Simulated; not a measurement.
# Calculated records

```
! title: Converging the field response of a CsPbCl3 (001), CsCl faces film
! method: plane-wave DFT, PBE, built-in PAW (and 3 further levels or steps)
! program: unnamed code
! settings of one run: compound CsPbCl3, prototype perovskite, face (001), CsCl faces, units 2, setting first choice
! cost: 21 runs, 11 min in all on 4 threads of Arm Neoverse V1, shared host (the runs of this entry)
! notes: The program’s warnings: xc potential rough in thin density. The film is symmetric and its atoms are held, so the dipole is the electronic response to the field alone. Times of a few seconds on a shared host rank the settings only roughly.
! equivalent conductor thickness, first choice: 10.06 Å
! equivalent conductor thickness, cutoff 600 eV: 10.06 Å
! equivalent conductor thickness, vacuum 26 Å: 10.06 Å
! equivalent conductor thickness, LDA, built-in PAW (420 eV): 10.18 Å
! equivalent conductor thickness, r2SCAN, built-in PAW (500 eV): 9.795 Å
CELL_PARAMETERS angstrom
5.61000 0.00000 0.00000
0.00000 5.61000 0.00000
0.00000 0.00000 29.22000
ATOMIC_POSITIONS crystal
Cs 0.00000 0.00000 0.30801
Cl 0.50000 0.50000 0.30801
Pb 0.50000 0.50000 0.40400
Cl 0.00000 0.50000 0.40400
Cl 0.50000 0.00000 0.40400
Cs 0.00000 0.00000 0.50000
Cl 0.50000 0.50000 0.50000
Pb 0.50000 0.50000 0.59600
Cl 0.00000 0.50000 0.59600
Cl 0.50000 0.00000 0.59600
Cs 0.00000 0.00000 0.69199
Cl 0.50000 0.50000 0.69199
```

[Logs are printed without paths, hosts, clocks, repeated set-up lines and the standing remarks that a program may print on its own settings, such as how far it seeks lower states.]

[Hosts, paths, dates, database ids (printed as entryN), source tags and the programs' standing remarks are cut or masked in the printed files.]

[Maps of the electrostatic potential energy from the program leave out the sawtooth potential of an applied field or a dipole correction, so their vacuum need not be flat; planar profiles and work functions include it.]
